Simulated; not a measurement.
# TiO2 monolayer (1T), mode at q = (0.333, 0.333, 0) of 131.1i cm⁻¹, pattern of space group no. 147: energy from the parent against largest atomic shift, fitted and tested on a withheld row

System: TiO2 monolayer (1T), mode at q = (0.333, 0.333, 0) of 131.1i cm⁻¹, pattern of space group no. 147, 3 Ti and 6 O in the cell. Cell as run: a = 5.178, b = 5.178, c = 28.308 Å, angles 90.0, 90.0, 60.0°, 9 atoms. From the study “TiO2 monolayer (1T): a soft mode frozen in”.

Method: DFT PBE, scalar-relativistic, plane waves, PAW. Settings shared by all rows: cutoff 420 eV. Each path keeps the symmetry of its pattern, so a lower phase may lie along a pattern not tried. In a sheet or slab the interpolated bending branch near Γ is rough, since the rotational sum rule isn't imposed. The starting cell was built on a prototype and not taken from a measurement.

The table, with one value held back:

```csv
largest atomic shift (Å),energy from the parent (meV/atom)
0,0.00
0.04,-0.53
0.08,?
0.14,-4.62
0.22,-5.30
0.32,7.54
```

**Question.** Fit the rows given and predict the energy from the parent at largest atomic shift = 0.08 Å.

**Law.** Measured from the parent, where it is zero, the energy is expanded in even powers of the amplitude, as for a mode whose two signs are alike. In symbols, E = c2 u² + c4 u⁴ + c6 u⁶, with energy from the parent in meV/atom.

**Fit.** Least squares on 4 rows gives c2 = -333.146, c4 = 5202.03 and c6 = -12007.7.

```csv
largest atomic shift (Å),computed,fit,computed − fit
0.04,-0.53,-0.520,-0.010
0.14,-4.62,-4.622,0.002
0.22,-5.30,-5.300,0.000
0.32,7.54,7.540,0.000
```

The quadratic term is negative, so the parent is unstable along this mode; the fit's minimum lies at u = 0.192 Å, 5.81 meV/atom down.

**Prediction.** At largest atomic shift = 0.08 Å the law predicts -1.922 meV/atom. The computed value is -1.94 meV/atom, 0.018 below the prediction (0.9 % of it). The row lies between fitted rows, so this is an interpolation.

Measured cost of this study's runs, whether or not they are used above (PBE, TiO2, cutoff 420 eV), all on 8 threads of Arm Neoverse V2, shared host:

| run | atoms | k-mesh | q-mesh | runs | wall time |
| --- | --- | --- | --- | --- | --- |
| SCF | 3 | 9×9×1 | – | 1 | 0.48 s |
| cell relaxation | 3 | 9×9×1 | – | 2 | 1.3 to 4.4 s each |
| cell relaxation | 3 | 12×12×1 | – | 1 | 2.3 s |
| DFPT phonons and Raman tensors | 3 | 12×12×1 | – | 1 | 2.2 min |
| DFPT phonons | 3 | 12×12×1 | 6×6×1 | 1 | 2.6 min |
| SCF | 9 | 6×6×1 | – | 6 | 1.7 to 2.9 s each |

[Logs are printed without paths, hosts, clocks, repeated set-up lines and the standing remarks that a program may print on its own settings, such as how far it seeks lower states.]

[Hosts, paths, dates, database ids (printed as entryN), source tags and the programs' standing remarks are cut or masked in the printed files.]
